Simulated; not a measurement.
## 1T-FeI2 monolayer in a perpendicular field

Aim: how the 1T-FeI2 monolayer screens a field along its normal, and what the field does to its bands. A positive field points along +c.

Method: plane-wave DFT, PBE-D3(BJ), built-in PAW, in the first sound run; inputs show where later runs differ.

## (1) The structure

The cell holds 3 atoms: 2 I and 1 Fe. Cell: a = 3.708 Å, b = 3.708 Å, c = 37.371 Å, α = 90.0°, β = 90.0°, γ = 120.0°. Vacuum lies along c.

## (2) Relaxing the slab

The starting cell is a guess, so the in-plane lattice and the atoms are relaxed first, with the slab cut off from its images along the normal.

input.yaml

```yaml
crystal:
  lattice:
    - [3.707964, 0.0, 0.0]
    - [-1.853982, 3.2111910203, 0.0]
    - [0.0, 0.0, 37.3710547087]
  atoms:
    - { symbol: I, position: [0.6666666667, 0.3333333333, 0.4575733849] }
    - { symbol: Fe, position: [0.0, 0.0, 0.5], spin: 4.0 }
    - { symbol: I, position: [0.3333333333, 0.6666666667, 0.5424266151] }
  periodic: [true, true, false]
magnetization:
  spin_polarized: true
kpoints:
  mp_grid: { grid: [12, 12, 1] }
hamiltonian:
  xc: pbe
  dispersion: d3bj
scf:
  occupations: { method: fermi_dirac, width: 0.05 }
  convergence: { dr2_threshold: 1.0e-09 }
relax:
  f_tol: 0.004
  max_steps: 90
  cell: {}
output:
  write_potential: true
  write_density: true
  volumetric_format: npy
```

Run with:

```sh
dft run input.yaml --threads 4 --pin off --max-ram 6144MiB --backend cpu --events-out ev --progress --plain --runs-dir out
```

Numbers of over 12 decimals in the logs are rounded to 6 here.

Log:

```text
Warning: relax.cell: scf.convergence.dr2_threshold = 1e-9 eV is looser than the 1.72933904621e-10 eV advised for a relaxation that steers and ends on the stress (1e-10 eV for each atom of the cell: 3, times the square of relax.cell.stress_2d_tol = 0.05 N/m over 13.2 Å (the atoms' height at the walk's start and 5 Å past either face), 3.796e-2 GPa, over a crystal's default 0.05). What an SCF threshold leaves in a stress goes as its square root, and in the free energy as the threshold itself, and one threshold admits the most on a small cell: [figures from the program's tests cut] Set scf.convergence.dr2_threshold to 1.72933904621e-10 eV or tighter. [rest of the remark cut]
Engine: dft, x86_64-unknown-linux-gnu
Pseudopotentials: kind: paw
Pseudopotential: I, paw, valence charge 17, recommended cutoff 420 eV (normal), I.paw
Pseudopotential: Fe, paw, valence charge 16, recommended cutoff 420 eV (normal), Fe.paw
Functional definition: PBE
  parameter kappa = 0.804
  parameter beta = 0.066725
  exchange = pbe_x(kappa = kappa, mu = beta*pi^2/3)
  correlation = pbe_c(beta = beta)
Crystal: 3 atoms, lattice volume = 444.976 Å³
Basis set: ecut = 420 eV, 8741 PW (Γ), exchange–correlation on 50×50×500 points (8 copies of the dense FFT grid, shifted against one another)
Bands: 33, of which v1, the nominal top of the filled ones, is band 25 counted from 1 (24 counted from 0)
Symmetry: 12 space group operations
Space group: P-3m1 (ITA 164), of the structure as read, at distance tolerance 7.6e-5 Å
Magnetic group: BNS 164.85 (UNI 1315), of the structure as read, at distance tolerance 7.6e-5 Å
k-points: 19 of 144
Non-local potential: I, projectors of the file, l = 0: 2, l = 1: 2, l = 2: 2, l = 3: 2
Non-local potential: Fe, projectors of the file, l = 0: 3, l = 1: 2, l = 2: 3, l = 3: 1
PAW form: soft (Blöchl's): semilocal exchange-correlation on the pseudo side does not see the compensation charge
PAW one-centre angular grid: I, 590 points (default); XC on 64 Gauss nodes
PAW one-centre angular grid: Fe, 590 points (default); XC on 64 Gauss nodes
Initial density: superposition of atomic densities (neutral atoms: chi_scale 0, normalization atom)
Starting moments: Σ|m| = 4 μB on 1 of 3 sites
Initial wavefunctions: pseudopotential atomic-orbital guess
Functional: x = pbe(κ = 0.804, μ = 0.219515), c = pbe(β = 0.066725)
iter 1 solved again at ethr=7.75e-4 eV; its pass at ethr=3.10e-3 eV (dr2=3.87e-1 eV) is discarded
SCF iter   1: F=—  HF=-19506.197413 eV  |F-HF|=—  |Δ(HF+E_count)|=         —  Δρ=6.52e-3 (↑3.81e-3 ↓6.52e-3)  dr2=3.97e-1  dr2_m=5.30e-2  M=3.999 μB ∫|m|=4.017 μB  β_m=0.30  ethr=7.75e-4  ⟨swp⟩=2.2  Hψ=12610  notcnv=0
Mixer restart at iter 1: flushing history
preconditioner: auto → LDOS  [metal: Δε(μ)=0.067 eV  Ē_g=9.705 eV  σ=0.050 eV  W_gap=0.31  n_scr=22 (ndim 8)  ℏωp=8.3 eV  f_vac=0.803  D(μ)=1.83/eV (n_scr^D=10)]
spin=Collinear: LDOS preconditioning applied to the charge; magnetization (m = ρ↑ − ρ↓) channel mixes plain (no charge-response kernel on spin).
SCF iter   2: F=—  HF=-19506.530607 eV  |F-HF|=—  |Δ(HF+E_count)|=   3.33e-1  Δρ=4.12e-3 (↑3.26e-3 ↓4.12e-3)  dr2=6.20e-2  dr2_m=3.42e-2  M=3.999 μB ∫|m|=4.019 μB  β_m=0.41  ethr=7.75e-4  ⟨swp⟩=4.9  Hψ=2768  notcnv=0  defer=24
SCF iter   3: F=—  HF=-19506.855525 eV  |F-HF|=—  |Δ(HF+E_count)|=         —  Δρ=4.86e-3 (↑4.86e-3 ↓3.63e-3)  dr2=1.89e-2  dr2_m=6.47e-2  M=3.898 μB ∫|m|=3.924 μB  β_m=0.41  ethr=1.24e-4  ⟨swp⟩=4.4  Hψ=3170  notcnv=0  defer=70
SCF iter   4: F=—  HF=-19506.929350 eV  |F-HF|=—  |Δ(HF+E_count)|=   7.38e-2  Δρ=3.63e-3 (↑3.63e-3 ↓2.42e-3)  dr2=1.02e-2  dr2_m=3.38e-2  M=3.886 μB ∫|m|=3.914 μB  β_m=0.70  ethr=3.79e-5  ⟨swp⟩=2.9  Hψ=2139  notcnv=0  defer=65
SCF iter   5: F=—  HF=-19506.974014 eV  |F-HF|=—  |Δ(HF+E_count)|=   4.47e-2  Δρ=5.78e-4 (↑4.96e-4 ↓5.78e-4)  dr2=5.45e-4  dr2_m=9.75e-4  M=3.845 μB ∫|m|=3.881 μB  β_m=0.72  ethr=2.05e-5  ⟨swp⟩=3.1  Hψ=2444  notcnv=0  defer=68
SCF iter   6: F=—  HF=-19506.974529 eV  |F-HF|=—  |Δ(HF+E_count)|=   5.15e-4  Δρ=3.26e-4 (↑1.63e-4 ↓3.26e-4)  dr2=6.35e-4  dr2_m=1.04e-4  M=3.840 μB ∫|m|=3.877 μB  β_m=0.82  ethr=1.09e-6  ⟨swp⟩=3.1  Hψ=2970  notcnv=0  defer=68
SCF iter   7: F=—  HF=-19506.974748 eV  |F-HF|=—  |Δ(HF+E_count)|=   2.20e-4  Δρ=2.01e-4 (↑1.23e-4 ↓2.01e-4)  dr2=6.89e-5  dr2_m=6.39e-5  M=3.843 μB ∫|m|=3.880 μB  β_m=0.91  ethr=1.09e-6  ⟨swp⟩=3.2  Hψ=2557  notcnv=0  defer=68
SCF iter   8: F=—  HF=-19506.974932 eV  |F-HF|=—  |Δ(HF+E_count)|=   1.84e-4  Δρ=1.41e-4 (↑1.41e-4 ↓1.41e-4)  dr2=1.80e-4  dr2_m=1.97e-5  M=3.846 μB ∫|m|=3.881 μB  β_m=0.91  ethr=1.38e-7  ⟨swp⟩=3.0  Hψ=2841  notcnv=0  defer=68
SCF iter   9: F=—  HF=-19506.974940 eV  |F-HF|=—  |Δ(HF+E_count)|=   7.52e-6  Δρ=7.79e-5 (↑3.72e-5 ↓7.79e-5)  dr2=4.38e-5  dr2_m=9.15e-6  M=3.845 μB ∫|m|=3.880 μB  β_m=0.85  ethr=1.38e-7  ⟨swp⟩=3.0  Hψ=2574  notcnv=0  defer=68
SCF iter  10: F=—  HF=-19506.974965 eV  |F-HF|=—  |Δ(HF+E_count)|=   2.58e-5  Δρ=2.58e-5 (↑8.54e-6 ↓2.58e-5)  dr2=4.10e-6  dr2_m=5.53e-7  M=3.843 μB ∫|m|=3.879 μB  β_m=0.82  ethr=8.76e-8  ⟨swp⟩=3.0  Hψ=2622  notcnv=0  defer=68
SCF iter  11: F=—  HF=-19506.974966 eV  |F-HF|=—  |Δ(HF+E_count)|=   3.51e-7  Δρ=4.12e-6 (↑2.82e-6 ↓4.12e-6)  dr2=6.46e-8  dr2_m=2.57e-8  M=3.843 μB ∫|m|=3.879 μB  β_m=0.82  ethr=8.19e-9  ⟨swp⟩=3.6  Hψ=2634  notcnv=0  defer=68
SCF iter  12: F=—  HF=-19506.974966 eV  |F-HF|=—  |Δ(HF+E_count)|=   2.68e-8  Δρ=1.47e-6 (↑8.98e-7 ↓1.47e-6)  dr2=4.55e-9  dr2_m=3.64e-9  M=3.843 μB ∫|m|=3.879 μB  β_m=0.89  ethr=1.29e-10  ⟨swp⟩=3.7  Hψ=2802  notcnv=0  defer=68
SCF iter  13: F=—  HF=-19506.974966 eV  |F-HF|=—  |Δ(HF+E_count)|=   1.07e-8  Δρ=4.47e-7 (↑4.44e-7 ↓4.47e-7)  dr2=3.09e-9  dr2_m=1.95e-10  M=3.843 μB ∫|m|=3.879 μB  β_m=0.74  ethr=9.10e-12  ⟨swp⟩=3.9  Hψ=2939  notcnv=0  defer=68
SCF iter  14: F=—  HF=-19506.974966 eV  |F-HF|=—  |Δ(HF+E_count)|=   4.54e-9  Δρ=9.25e-8 (↑9.25e-8 ↓5.01e-8)  dr2=3.77e-11  dr2_m=1.21e-11  M=3.843 μB ∫|m|=3.879 μB  β_m=0.68  ethr=6.18e-12  ⟨swp⟩=3.1  Hψ=2231  notcnv=0  defer=68
SCF iter  15: F=-19506.974966 eV  HF=-19506.974966 eV  |F-HF|=1.27e-10  |Δ(HF+E_count)|=  1.75e-10  Δρ=2.71e-8 (↑2.71e-8 ↓2.24e-8)  dr2=6.01e-13  dr2_m=2.12e-12  M=3.843 μB ∫|m|=3.879 μB  ethr=1.00e-12  ⟨swp⟩=7.7  Hψ=7064  notcnv=0
SCF 1 converged in 15 iterations: F = -19506.974966 eV  dr2 = 6.01e-13
  greatest PAW one-centre occupation: 1.004 electrons in one spin orbital (limit 2), on the Fe atom at site 1 (counted from 0), in its partial waves of l = 1
[...]
relax step  14: F+E_penalty+E_count = -19507.39563555 eV  Δ(F+E_penalty+E_count) = -2.620e-5 eV  max|allowed force component| = 2.451e-3 eV/Å  Δτ_max = 0.0027 Å  P = +0.016 N/m  Ω = 507.965 Å³  energy of the carried Pulay correction = -2.899e-5 eV  fix = [c, alpha, beta]  reactions: c +0.000 N/m  (7 SCF iters, accepted)
iter 1 solved again at ethr=8.95e-7 eV; its pass at ethr=3.10e-3 eV (dr2=4.47e-4 eV) is discarded
SCF iter   1: F=—  HF=-19507.392681 eV  |F-HF|=—  |Δ(HF+E_count)|=         —  Δρ=3.73e-5 (↑3.73e-5 ↓2.68e-5)  dr2=4.33e-7  dr2_m=2.98e-7  M=4.000 μB ∫|m|=4.029 μB  β_m=0.65  ethr=8.95e-7  ⟨swp⟩=5.3  Hψ=14180  notcnv=0
eigensolver tolerance schedule: the retry pair's looser diagonalisation over-reported the residual by 1031.98 of it (diagonalisation noise at 0.42 of the residual, at the tolerance the schedule requests for it); recorded, not acted on — ethr = c·dr2/N_el stays at c = 1.0e-1
preconditioner: auto → LDOS  [metal: Δε(μ)=0.067 eV  Ē_g=8.912 eV  σ=0.050 eV  W_gap=0.29  n_scr=16 (ndim 8)  ℏωp=7.7 eV  f_vac=0.804  D(μ)=2.73/eV (n_scr^D=10)]
spin=Collinear: LDOS preconditioning applied to the charge; magnetization (m = ρ↑ − ρ↓) channel mixes plain (no charge-response kernel on spin).
SCF iter   2: F=—  HF=-19507.394981 eV  |F-HF|=—  |Δ(HF+E_count)|=   2.30e-3  Δρ=1.31e-5 (↑1.31e-5 ↓9.38e-6)  dr2=5.60e-8  dr2_m=3.69e-8  M=4.000 μB ∫|m|=4.029 μB  β_m=0.64  ethr=8.66e-10  ⟨swp⟩=4.6  Hψ=3484  notcnv=0  defer=2
SCF iter   3: F=—  HF=-19507.395657 eV  |F-HF|=—  |Δ(HF+E_count)|=   6.76e-4  Δρ=7.01e-7 (↑7.01e-7 ↓5.66e-7)  dr2=4.16e-9  dr2_m=1.11e-10  M=4.000 μB ∫|m|=4.029 μB  β_m=0.57  ethr=1.12e-10  ⟨swp⟩=4.6  Hψ=3239  notcnv=0  defer=6
iter 4 met the thresholds in force, and the SCF goes on: an eigenvalue changes by 24.14 meV, over its tolerance of 0.06 meV (output.eigenvalues, Limitations)
SCF iter   4: F=-19507.395667 eV  HF=-19507.395667 eV  |F-HF|=4.29e-7  |Δ(HF+E_count)|=   9.81e-6  Δρ=9.82e-8 (↑9.82e-8 ↓9.02e-8)  dr2=4.57e-10  dr2_m=9.88e-12  M=4.000 μB ∫|m|=4.029 μB  β_m=0.58  ethr=2.00e-12  ⟨swp⟩=20.2  Hψ=11170  notcnv=0
iter 5 met the thresholds in force, and the SCF goes on: an eigenvalue changes by 9.77 meV, over its tolerance of 0.05 meV (output.eigenvalues, Limitations)
SCF iter   5: F=-19507.395667 eV  HF=-19507.395667 eV  |F-HF|=8.00e-8  |Δ(HF+E_count)|=   3.49e-7  Δρ=4.49e-8 (↑4.14e-8 ↓4.49e-8)  dr2=5.29e-11  dr2_m=1.95e-12  M=4.000 μB ∫|m|=4.029 μB  β_m=1.00  ethr=1.00e-12  ⟨swp⟩=10.8  Hψ=6975  notcnv=0
Mixer restart at iter 5: flushing history
SCF iter   6: F=-19507.395667 eV  HF=-19507.395667 eV  |F-HF|=5.09e-11  |Δ(HF+E_count)|=   7.99e-8  Δρ=3.76e-8 (↑2.32e-8 ↓3.76e-8)  dr2=4.55e-11  dr2_m=1.19e-12  M=4.000 μB ∫|m|=4.029 μB  ethr=1.00e-12  ⟨swp⟩=10.3  Hψ=7042  notcnv=0
WARN: dispersion: an atom stands within reach of a switch of its C6 between two reference coordination numbers of its element: through that C6 alone, e_disp changes by 0.025 eV or more while the distances to its neighbours run over a stretch of 0.05 Å that contains this geometry (sites counted from 0 in the run's list of atoms or, in a supercell that it derives, in that cell's: here a list of 3) — site 1 (Fe): coordination number 5.312 (about 5.09 to 5.53 with every neighbour 0.05 Å farther or nearer), switch near 5.393 between the references 1.648 (weight 0.99) and 9.138 (weight 0.01), e_disp changing by some 0.12 eV. [rest of the remark cut]
SCF 15 converged in 6 iterations: F = -19507.395667 eV  dr2 = 4.55e-11
relax step  15: F+E_penalty+E_count = -19507.39566736 eV  Δ(F+E_penalty+E_count) = -3.182e-5 eV  max|allowed force component| = 2.446e-3 eV/Å  Δτ_max = 0.0000 Å  P = +0.016 N/m  Ω = 507.965 Å³  fix = [c, alpha, beta]  reactions: c +0.000 N/m  stress off target by 1.56e-2 N/m on what of the cell is left free  SCF on the basis re-selected at this cell (its energy is not comparable with the rows above)  (6 SCF iters)
basis re-selected at this cell: Δ(F+E_penalty+E_count) = -3.182e-5 eV, ΔP = -0.001 N/m vs the last step (what re-selecting the basis moved, of the pressure what is left beyond the Pulay correction that the steps carried, after the strain that the cell walked since its last selection, with what the two solves' SCF thresholds leave and, on support functions, any second-order correction that the steps lacked; it is no m [...]
WARN: The output density's exchange-correlation potential varies sharply where the density is thin. Do not read a vacuum level from v_tot or v_xc, or from such a field of the output density. On a cell that repeats whose density bears no net charge and no dipole along the vacuum's axis use v_es (v_loc + v_h of the components); under efield.dipole_correction with no amplitude use v_es + v_field, which holds any externa [...]
SCF converged after 6 iterations
an eigenvalue changed by more than its tolerance at an iteration that met the thresholds in force, so the SCF went on 2 times, its first undamped step at iteration 5: the last check found none over its tolerance
Magnetization: 3.9999 μB (26.9999 up, 23.0001 down)
Absolute magnetization: 4.0299 μB (∫|ρ↑−ρ↓|, with the PAW one-centre terms)
Spin contamination: 0.0193 ħ² per cell (⟨S²⟩ above its minimum at these occupations)
Per-site moments (μB) at R_I (Å): [(0.162206, 1.158697), (3.428542, 1.158697), (0.162206, 1.158697)]
Free energy (F): -19507.395667 eV
Harris-Foulkes:  -19507.395667 eV  (|F-HF|=5.09e-11)
Internal energy: -19507.372020 eV  (E = F + TS)
E sigma→0 (E₀):  -19507.383844 eV
Entropy (-TS):   -0.023647 eV (-7.882 meV/atom)
Fermi energy:    -4.884800 eV
--- Per-component energies (eV) ---
  E_band       = -1746.645183
  E_kinetic    = 718.973689
  E_local      = -134619.061005  (includes V_loc(G=0)·N_el)
  E_nonlocal   = 48.757922
  E_hartree    = 66824.126753
  E_xc         = -369.736034
  E_vxc        = -403.233149  (∫ρ·V_xc dr)
  E_paw        = -11004.422066  (= ΣΔE_a)
  E_vpaw       = -1140.338040  (= ΣTr[D̂ρ^β])
  E_aug_tail   = 0.000822  (compensation charges beyond the density's cutoff)
  E_ewald      = 58894.805012
  E_disp       = -0.817114  (pairwise vdW)
  E_smearing   = -0.023647  (= −TS)
  E_closure    = -0.000000  (closes the sum)
  Σ components = -19507.395667   (vs F -19507.395667, Δ=0.00e0)
--- Forces (eV/Å), atoms counted from 1 ---
  atom   1  I      0.00000000     0.00000000    -0.00244646
  atom   2  Fe     0.00000000     0.00000000     0.00000000
  atom   3  I      0.00000000     0.00000000     0.00244646
  max |Σ_I F_I| component: 4.63e-18 eV/Å
--- 2D stress c σ (N/m, compression-positive) ---
        0.015633       0.000000       0.000000
        0.000000       0.015633      -0.000000
        0.000000      -0.000000       0.000000
  P = ½ c Tr σ = 0.0156 N/m
--- Band table (eV; the first three rows and the last of 38) ---
  k-point 0 ↑: bands = [... 21 lower, -7.8638, -7.1374, -6.0746, -6.0746, -5.2085, -5.2085, -1.7378, -0.8351, ... 4 higher]
  k-point 1 ↑: bands = [... 21 lower, -7.8753, -7.0594, -6.3689, -6.1439, -5.5027, -5.2487, -1.4826, -0.4852, ... 4 higher]
  k-point 2 ↑: bands = [... 21 lower, -7.8905, -6.9512, -6.8834, -6.3471, -6.0603, -5.3305, -1.0412, -0.4919, ... 4 higher]
  k-point 18 ↓: bands = [... 21 lower, -7.4724, -4.7261, -4.7261, -4.5563, -3.7392, -3.7392, -0.9443, 0.8159, ... 4 higher]
  the weakly bound empty levels are not read free of the cell's end (no_gap_told)
--- Relaxed structure (13 steps of the walk, 11 accepted, 2 SCFs on fresh bases) ---
  F+E_penalty+E_count = -19507.39566736 eV   max|allowed force component| = 2.446e-3 eV/Å   (the final SCF, on the basis selected at the relaxed cell)
  cell:  # Å, volume = 507.9648 Å³
    - [3.961720, 0, 0]
    - [-1.980860, 3.430950, 0]
    - [0, 0, 37.3710547087]
  atoms:
    - { symbol: I, position: [0.666667, 0.333333, 0.456370] }
    - { symbol: Fe, position: [0, 0, 0.500000] }
    - { symbol: I, position: [0.333333, 0.666667, 0.543630] }
```

Elapsed: 62 s, on 4 threads of AMD EPYC 9R45, shared host; peak memory 1.3 GiB; 3.9 min of CPU time.

Relaxation path:

| step | energy less that of the first step (eV) | largest force component (eV/Å) | volume (Å³) |
| --- | --- | --- | --- |
| 1 | 0.0000 | 0.9853 | 444.98 |
| 2 | -0.2930 | 0.2386 | 462.38 |
| 3 | -0.3883 | 0.4033 | 493.52 |
| 4 | -0.3374 | 2.2788 | 514.49 |
| 5 | -0.4097 | 0.2236 | 509.24 |
| 6 | -0.4123 | 0.1656 | 511.23 |
| 7 | -0.4161 | 0.0329 | 510.97 |
| 8 | -0.4155 | 0.2358 | 505.87 |
| 9 | -0.4169 | 0.0341 | 508.54 |
| 10 | -0.4171 | 0.0559 | 506.92 |
| 11 | -0.4172 | 0.0064 | 507.21 |
| 12 | -0.4172 | 0.0010 | 507.06 |
| 13* | -0.4206 | 0.0017 | 507.06 |
| 14 | -0.4207 | 0.0025 | 507.96 |
| 15* | -0.4207 | 0.0024 | 507.96 |

Relaxation steps marked * repeat the geometry before them on a plane-wave basis chosen anew for their cell, so energy and pressure can jump there. Relaxation steps 4, 8 were tried and not accepted.

Forces are held to the 12 operations that the run works with; a distortion that breaks them can't arise in this run.

| cell as run | before | after | change |
| --- | --- | --- | --- |
| a (Å) | 3.708 | 3.962 | +6.8 % |
| b (Å) | 3.708 | 3.962 | +6.8 % |

The atoms that moved most (Å, along periodic axes as changes of fractional coordinates times the final cell, across vacuum about the mean position):

| atom | dx | dy | dz | length |
| --- | --- | --- | --- | --- |
| I1 | 0.000 | 0.000 | -0.045 | 0.045 |
| I3 | 0.000 | 0.000 | 0.045 | 0.045 |

The relaxed structure:

```xyz
3
Lattice="3.9617 0.0000 0.0000 -1.9809 3.4310 0.0000 0.0000 0.0000 37.3711" Properties=species:S:1:pos:R:3
I     1.9809    1.1437   17.0550
Fe    0.0000    0.0000   18.6855
I     0.0000    2.2873   20.3160
```

Numbers from this step:

* energy at zero smearing: -19507.3838 eV
* total moment: 4.000 μB
* site moments: 0.1622, 3.429, 0.1622 μB

Site moment by atom:

| atom | site moment (μB) |
| --- | --- |
| I1 | 0.16 |
| Fe2 | 3.43 |
| I3 | 0.16 |

The lattice constant a goes from 3.708 to 3.962 Å.

[end of part 1 of 3]

[Logs are printed without paths, hosts, clocks, repeated set-up lines and the standing remarks that a program may print on its own settings, such as how far it seeks lower states.]

[Hosts, paths, dates, database ids (printed as entryN), source tags and the programs' standing remarks are cut or masked in the printed files.]

[Maps of the electrostatic potential energy from the program leave out the sawtooth potential of an applied field or a dipole correction, so their vacuum need not be flat; planar profiles and work functions include it.]
